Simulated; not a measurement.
# Pulling apart: 3-atom Pb bridge, between Pb (111) faces with pyramids

Aim: conductance and force as the electrodes are drawn apart.

Calculated with an electronic-structure code; DFT PBE, plane waves, PAW; relaxation of a junction, electrodes held but for their tips, in the first sound run; inputs show where later runs differ.

### 1. The starting structure

The cell holds 65 atoms: 65 Pb. Cell: a = 10.670 Å, b = 10.670 Å, c = 38.534 Å, α = 90.0°, β = 90.0°, γ = 60.0°. Electrodes: Pb (111) 3x3 face with a four-atom pyramid; the apex atoms were set 12.804 Å apart. Regions: lower lead, 31 atoms (31 Pb); bridge, 3 atoms (3 Pb); upper lead, 31 atoms (31 Pb). The structure is stacked along c, and the current runs across the ab planes.

### 2. Relaxing the junction, displacement 0 Å

The bridge and the electrodes' tips relax, while 54 atoms stay at the lead's spacing, so that the ends still repeat as a lead.

Contents of input.yaml:

```yaml
crystal:
  lattice:
    - [10.6702413281, 0.0, 0.0]
    - [5.3351206641, 9.2407000546, 0.0]
    - [0.0, 0.0, 38.5343662204]
  atoms:
    - { symbol: Pb, position: [0.722222222, 0.722222222, 0.0] }
    - { symbol: Pb, position: [0.722222222, 0.055555556, 0.0] }
    - { symbol: Pb, position: [0.722222222, 0.388888889, 0.0] }
    - { symbol: Pb, position: [0.055555556, 0.722222222, 0.0] }
    - { symbol: Pb, position: [0.055555556, 0.055555556, 0.0] }
    - { symbol: Pb, position: [0.055555556, 0.388888889, 0.0] }
    - { symbol: Pb, position: [0.388888889, 0.722222222, 0.0] }
    - { symbol: Pb, position: [0.388888889, 0.055555556, 0.0] }
    - { symbol: Pb, position: [0.388888889, 0.388888889, 0.0] }
    - { symbol: Pb, position: [0.833333333, 0.833333333, 0.075363166] }
    - { symbol: Pb, position: [0.833333333, 0.166666667, 0.075363166] }
    - { symbol: Pb, position: [0.833333333, 0.5, 0.075363166] }
    - { symbol: Pb, position: [0.166666667, 0.833333333, 0.075363166] }
    - { symbol: Pb, position: [0.166666667, 0.166666667, 0.075363166] }
    - { symbol: Pb, position: [0.166666667, 0.5, 0.075363166] }
    - { symbol: Pb, position: [0.5, 0.833333333, 0.075363166] }
    - { symbol: Pb, position: [0.5, 0.166666667, 0.075363166] }
    - { symbol: Pb, position: [0.5, 0.5, 0.075363166] }
    - { symbol: Pb, position: [0.944444444, 0.944444444, 0.150726333] }
    - { symbol: Pb, position: [0.944444444, 0.277777778, 0.150726333] }
    - { symbol: Pb, position: [0.944444444, 0.611111111, 0.150726333] }
    - { symbol: Pb, position: [0.277777778, 0.944444444, 0.150726333] }
    - { symbol: Pb, position: [0.277777778, 0.277777778, 0.150726333] }
    - { symbol: Pb, position: [0.277777778, 0.611111111, 0.150726333] }
    - { symbol: Pb, position: [0.611111111, 0.944444444, 0.150726333] }
    - { symbol: Pb, position: [0.611111111, 0.277777778, 0.150726333] }
    - { symbol: Pb, position: [0.611111111, 0.611111111, 0.150726333] }
    - { symbol: Pb, position: [0.388888889, 0.388888889, 0.226089499] }
    - { symbol: Pb, position: [0.722222222, 0.388888889, 0.226089499] }
    - { symbol: Pb, position: [0.388888889, 0.722222222, 0.226089499] }
    - { symbol: Pb, position: [0.5, 0.5, 0.296177244] }
    - { symbol: Pb, position: [0.509371859, 0.5, 0.37924783] }
    - { symbol: Pb, position: [0.490628141, 0.5, 0.462318417] }
    - { symbol: Pb, position: [0.509371859, 0.5, 0.545389003] }
    - { symbol: Pb, position: [0.5, 0.5, 0.62845959] }
    - { symbol: Pb, position: [0.611111111, 0.611111111, 0.698547334] }
    - { symbol: Pb, position: [0.277777778, 0.611111111, 0.698547334] }
    - { symbol: Pb, position: [0.611111111, 0.277777778, 0.698547334] }
    - { symbol: Pb, position: [0.388888889, 0.388888889, 0.773910501] }
    - { symbol: Pb, position: [0.388888889, 0.722222222, 0.773910501] }
    - { symbol: Pb, position: [0.388888889, 0.055555556, 0.773910501] }
    - { symbol: Pb, position: [0.722222222, 0.388888889, 0.773910501] }
    - { symbol: Pb, position: [0.722222222, 0.722222222, 0.773910501] }
    - { symbol: Pb, position: [0.722222222, 0.055555556, 0.773910501] }
    - { symbol: Pb, position: [0.055555556, 0.388888889, 0.773910501] }
    - { symbol: Pb, position: [0.055555556, 0.722222222, 0.773910501] }
    - { symbol: Pb, position: [0.055555556, 0.055555556, 0.773910501] }
    - { symbol: Pb, position: [0.5, 0.5, 0.849273667] }
    - { symbol: Pb, position: [0.5, 0.833333333, 0.849273667] }
    - { symbol: Pb, position: [0.5, 0.166666667, 0.849273667] }
    - { symbol: Pb, position: [0.833333333, 0.5, 0.849273667] }
    - { symbol: Pb, position: [0.833333333, 0.833333333, 0.849273667] }
    - { symbol: Pb, position: [0.833333333, 0.166666667, 0.849273667] }
    - { symbol: Pb, position: [0.166666667, 0.5, 0.849273667] }
    - { symbol: Pb, position: [0.166666667, 0.833333333, 0.849273667] }
    - { symbol: Pb, position: [0.166666667, 0.166666667, 0.849273667] }
    - { symbol: Pb, position: [0.611111111, 0.611111111, 0.924636834] }
    - { symbol: Pb, position: [0.611111111, 0.944444444, 0.924636834] }
    - { symbol: Pb, position: [0.611111111, 0.277777778, 0.924636834] }
    - { symbol: Pb, position: [0.944444444, 0.611111111, 0.924636834] }
    - { symbol: Pb, position: [0.944444444, 0.944444444, 0.924636834] }
    - { symbol: Pb, position: [0.944444444, 0.277777778, 0.924636834] }
    - { symbol: Pb, position: [0.277777778, 0.611111111, 0.924636834] }
    - { symbol: Pb, position: [0.277777778, 0.944444444, 0.924636834] }
    - { symbol: Pb, position: [0.277777778, 0.277777778, 0.924636834] }
kpoints:
  mp_grid: { grid: [2, 2, 1] }
scf:
  occupations: { method: fermi_dirac, width: 0.1 }
hamiltonian:
  xc: pbe
relax:
  constraints:
    - { sites: [0, 1, 2, 3, 4, 5, 6, 7, 8, 9, 10, 11, 12, 13, 14, 15, 16, 17, 18, 19, 20, 21, 22, 23, 24, 25, 26, 38, 39, 40, 41, 42, 43, 44, 45, 46, 47, 48, 49, 50, 51, 52, 53, 54, 55, 56, 57, 58, 59, 60, 61, 62, 63, 64] }
  f_tol: 0.05
  max_steps: 45
```

Run with:

```sh
$ dft run input.yaml --threads 16 --pin off --max-ram 61440MiB --backend cuda --events-out ev --progress --plain --runs-dir out
```

Numbers of over 12 decimals in the logs are rounded to 6 here.

The program printed:

```text
Engine: dft, aarch64-unknown-linux-gnu
Pseudopotentials: kind: paw
Pseudopotential: Pb, paw, valence charge 14, recommended cutoff 420 eV (normal), Pb.paw
Functional definition: PBE
  parameter kappa = 0.804
  parameter beta = 0.066725
  exchange = pbe_x(kappa = kappa, mu = beta*pi^2/3)
  correlation = pbe_c(beta = beta)
[...]
Crystal: 65 atoms, lattice volume = 3799.508 Å³
Basis set: ecut = 420 eV, 74235 PW (Γ), exchange–correlation on 144×144×540 points (8 copies of the dense FFT grid, shifted against one another)
Bands: 546, of which v1, the nominal top of the filled ones, is band 455 counted from 1 (454 counted from 0)
Symmetry: 2 space group operations
Space group: C2 (ITA 5), of the structure as read, at distance tolerance 1.6e-4 Å
k-points: 3 of 4
Non-local potential: Pb, projectors of the file, l = 0: 2, l = 1: 2, l = 2: 2, l = 3: 2
PAW form: soft (Blöchl's): semilocal exchange-correlation on the pseudo side does not see the compensation charge
PAW one-centre angular grid: Pb, 590 points (default); XC on 64 Gauss nodes
Initial density: superposition of atomic densities (neutral atoms: chi_scale 0, normalization atom), corrected by the library's trained network
Initial wavefunctions: pseudopotential atomic-orbital guess
[...]
Functional: x = pbe(κ = 0.804, μ = 0.219515), c = pbe(β = 0.066725)
SCF iter   1: F=—  HF=-773906.259578 eV  |F-HF|=—  |Δ(HF+E_count)|=         —  Δρ=3.13e-3  dr2=3.20e1  ethr=1.77e-3  ⟨swp⟩=6.3  Hψ=6321  notcnv=0  defer=3
preconditioner: auto → LDOS  [metal: Δε(μ)=0.004 eV  Ē_g=15.450 eV  σ=0.100 eV  W_gap=0.01  n_scr=674 (ndim 8)  ℏωp=18.2 eV  f_vac=0.402  D(μ)=41.42/eV (n_scr^D=190)  β→1.0]
SCF iter   2: F=—  HF=-773905.702616 eV  |F-HF|=—  |Δ(HF+E_count)|=   5.57e-1  Δρ=8.42e-4  dr2=1.28e-1  ethr=1.77e-3  ⟨swp⟩=1.3  Hψ=1891  notcnv=0  defer=11
[...]
SCF iter   6: F=-773905.706882 eV  HF=-773905.706888 eV  |F-HF|=6.01e-6  |Δ(HF+E_count)|=   1.37e-5  Δρ=1.37e-5  dr2=1.16e-5  ethr=6.79e-9  ⟨swp⟩=3.0  Hψ=6228  notcnv=0
SCF 1 converged in 6 iterations: F = -773905.706882 eV  dr2 = 1.16e-5
  greatest PAW one-centre occupation: 0.979 electrons in one spin orbital (limit 2), on the Pb atom at site 33 (counted from 0), in its partial waves of l = 2
relax step   1: F+E_penalty+E_count = -773905.70688175 eV  Δ(F+E_penalty+E_count) = +0.000e0 eV  max|allowed force component| = 6.223e-1 eV/Å  Δτ_max = 0.0000 Å  (6 SCF iters, dr2 threshold 6.25e-5 eV, accepted)
[...]
preconditioner: auto → LDOS  [metal: Δε(μ)=0.024 eV  Ē_g=15.482 eV  σ=0.100 eV  W_gap=0.06  n_scr=674 (ndim 8)  ℏωp=18.2 eV  f_vac=0.405  D(μ)=45.51/eV (n_scr^D=228)  β→1.0]
[...]
SCF 2 converged in 5 iterations: F = -773906.088608 eV  dr2 = 1.14e-5
  greatest PAW one-centre occupation: 0.979 electrons in one spin orbital (limit 2), on the Pb atom at site 31 (counted from 0), in its partial waves of l = 2
relax step   2: F+E_penalty+E_count = -773906.08860837 eV  Δ(F+E_penalty+E_count) = -3.817e-1 eV  max|allowed force component| = 3.039e-1 eV/Å  Δτ_max = 0.1429 Å  (5 SCF iters, dr2 threshold 2.42e-5 eV, accepted)
[...]
SCF 3 converged in 6 iterations: F = -773906.144960 eV  dr2 = 3.24e-6
relax step   3: F+E_penalty+E_count = -773906.14495989 eV  Δ(F+E_penalty+E_count) = -5.635e-2 eV  max|allowed force component| = 2.676e-1 eV/Å  Δτ_max = 0.0681 Å  (6 SCF iters, dr2 threshold 5.77e-6 eV, accepted)
[...]
relax step   4: F+E_penalty+E_count = -773906.20135044 eV  Δ(F+E_penalty+E_count) = -5.639e-2 eV  max|allowed force component| = 2.711e-1 eV/Å  Δτ_max = 0.0787 Å  (5 SCF iters, dr2 threshold 1.71e-5 eV, accepted)
[...]
relax step   5: F+E_penalty+E_count = -773906.27557464 eV  Δ(F+E_penalty+E_count) = -7.422e-2 eV  max|allowed force component| = 3.218e-1 eV/Å  Δτ_max = 0.0749 Å  (5 SCF iters, dr2 threshold 5.70e-5 eV, accepted)
[...]
SCF 6 converged in 5 iterations: F = -773906.357936 eV  dr2 = 5.76e-6
relax step   6: F+E_penalty+E_count = -773906.35793610 eV  Δ(F+E_penalty+E_count) = -8.236e-2 eV  max|allowed force component| = 2.804e-1 eV/Å  Δτ_max = 0.0947 Å  (5 SCF iters, dr2 threshold 1.00e-4 eV, accepted)
[...]
SCF 7 converged in 5 iterations: F = -773906.432807 eV  dr2 = 1.59e-5
[...]
SCF 8 converged in 6 iterations: F = -773906.431281 eV  dr2 = 1.18e-6
[...]
SCF 9 converged in 7 iterations: F = -773906.450581 eV  dr2 = 2.61e-8
[...]
SCF 10 converged in 6 iterations: F = -773906.453437 eV  dr2 = 5.45e-8
[...]
SCF 11 converged in 6 iterations: F = -773906.459733 eV  dr2 = 5.83e-8
[...]
SCF 12 converged in 5 iterations: F = -773906.462991 eV  dr2 = 2.37e-6
[...]
SCF 13 converged in 5 iterations: F = -773906.466324 eV  dr2 = 3.05e-6
[...]
SCF 14 converged in 4 iterations: F = -773906.466326 eV  dr2 = 5.92e-9
[...]
SCF converged after 4 iterations
[...]
- { symbol: Pb, position: [0.055556, 0.722222, -1.9999999231532164e-10] }
    - { symbol: Pb, position: [0.055556, 0.055556, -1.9999999231532164e-10] }
    - { symbol: Pb, position: [0.055556, 0.388888889, -1.9999999231532164e-10] }
    - { symbol: Pb, position: [0.388889, 0.722222, -1.9999999231532164e-10] }
    - { symbol: Pb, position: [0.388889, 0.055555556, -1.9999999231532164e-10] }
    - { symbol: Pb, position: [0.388889, 0.388889, -1.9999999231532164e-10] }
    - { symbol: Pb, position: [0.833333, 0.833333333, 0.075363] }
    - { symbol: Pb, position: [0.833333333, 0.166667, 0.075363] }
    - { symbol: Pb, position: [0.833333, 0.5, 0.075363] }
    - { symbol: Pb, position: [0.166666667, 0.833333, 0.075363] }
    - { symbol: Pb, position: [0.166667, 0.166667, 0.075363] }
    - { symbol: Pb, position: [0.166666667, 0.500000, 0.075363] }
    - { symbol: Pb, position: [0.5, 0.833333333, 0.075363] }
    - { symbol: Pb, position: [0.500000, 0.166667, 0.075363] }
    - { symbol: Pb, position: [0.5, 0.5, 0.075363] }
    - { symbol: Pb, position: [0.9444444445, 0.944444, 0.150726] }
    - { symbol: Pb, position: [0.944444, 0.277777778, 0.150726] }
    - { symbol: Pb, position: [0.944444, 0.611111, 0.150726] }
    - { symbol: Pb, position: [0.277778, 0.944444, 0.150726] }
    - { symbol: Pb, position: [0.277778, 0.277777778, 0.150726] }
    - { symbol: Pb, position: [0.277778, 0.611111, 0.150726] }
    - { symbol: Pb, position: [0.611111, 0.944444, 0.150726] }
    - { symbol: Pb, position: [0.611111111, 0.277777778, 0.150726] }
    - { symbol: Pb, position: [0.611111, 0.611111, 0.150726] }
    - { symbol: Pb, position: [0.394099, 0.394317, 0.221443] }
    - { symbol: Pb, position: [0.712115, 0.394082, 0.221223] }
    - { symbol: Pb, position: [0.394132, 0.711864, 0.221382] }
    - { symbol: Pb, position: [0.502543, 0.499534, 0.285229] }
    - { symbol: Pb, position: [0.549833, 0.500147, 0.392291] }
    - { symbol: Pb, position: [0.468280, 0.500000, 0.462318] }
    - { symbol: Pb, position: [0.549980, 0.499853, 0.532346] }
    - { symbol: Pb, position: [0.502077, 0.500466, 0.639408] }
    - { symbol: Pb, position: [0.606197, 0.605918, 0.703414] }
    - { symbol: Pb, position: [0.288417, 0.605683, 0.703193] }
    - { symbol: Pb, position: [0.605997, 0.288136, 0.703255] }
    - { symbol: Pb, position: [0.388889, 0.388889, 0.7739105008] }
    - { symbol: Pb, position: [0.388889, 0.722222, 0.7739105008] }
    - { symbol: Pb, position: [0.388889, 0.055555556, 0.7739105008] }
    - { symbol: Pb, position: [0.722222222, 0.388889, 0.7739105008] }
    - { symbol: Pb, position: [0.722222, 0.722222, 0.7739105008] }
[...]
- { symbol: Pb, position: [0.166666667, 0.500000, 0.8492736673] }
    - { symbol: Pb, position: [0.166666667, 0.833333, 0.8492736673] }
    - { symbol: Pb, position: [0.166667, 0.166667, 0.8492736673] }
    - { symbol: Pb, position: [0.611111, 0.611111, 0.9246368338] }
    - { symbol: Pb, position: [0.611111, 0.944444, 0.9246368338] }
    - { symbol: Pb, position: [0.611111111, 0.277777778, 0.9246368338] }
    - { symbol: Pb, position: [0.944444, 0.611111, 0.9246368338] }
    - { symbol: Pb, position: [0.9444444445, 0.944444, 0.9246368338] }
    - { symbol: Pb, position: [0.944444, 0.277777778, 0.9246368338] }
    - { symbol: Pb, position: [0.277778, 0.611111, 0.9246368338] }
    - { symbol: Pb, position: [0.277778, 0.944444, 0.9246368338] }
    - { symbol: Pb, position: [0.277778, 0.277777778, 0.9246368338] }
```

Run time: 18 s. Hardware: 1 × NVIDIA GB200 with 16 threads of Arm Neoverse V2, shared host; peak memory 2 GiB.

The steps of the relaxation:

```tsv
step	energy less that of the first step (eV)	largest force component (eV/Å)
1	0.0000	0.6223
2	-0.3817	0.3039
3	-0.4381	0.2676
4	-0.4945	0.2711
5	-0.5687	0.3218
6	-0.6511	0.2804
7	-0.7259	0.1549
8	-0.7244	0.2393
9	-0.7437	0.0276
10	-0.7466	0.0354
11	-0.7529	0.0806
12	-0.7561	0.1015
13	-0.7594	0.0233
14	-0.7594	0.0233
```

Relaxation step 8 was tried and not accepted.

Forces are held to the 2 operations that the run works with; a distortion that breaks them can't arise in this run.

The atoms that moved most (Å):

```tsv
atom	dx	dy	dz	length
Pb32	0.433	0.001	0.503	0.663
Pb34	0.433	-0.001	-0.503	0.663
Pb31	0.025	-0.004	-0.422	0.423
Pb35	0.025	0.004	0.422	0.423
Pb33	-0.238	0.000	0.000	0.238
Pb36	-0.080	-0.048	0.188	0.210
Pb29	-0.080	0.048	-0.188	0.210
Pb38	0.001	0.096	0.181	0.205
```

This step gave:

* energy at zero smearing: -773905.7543 eV

The largest force component on a free atom ends at 0.023 eV/Å, under the limit of 0.05. The apex atoms end 13.65 Å apart, and their nearest bridge atoms lie at 4.16 Å (Pb–Pb) and 4.16 Å (Pb–Pb).

(Continued in part 2 of 6.)

[Logs are printed without paths, hosts, clocks, repeated set-up lines and the standing remarks that a program may print on its own settings, such as how far it seeks lower states.]

[Hosts, paths, dates, database ids (printed as entryN), source tags and the programs' standing remarks are cut or masked in the printed files.]
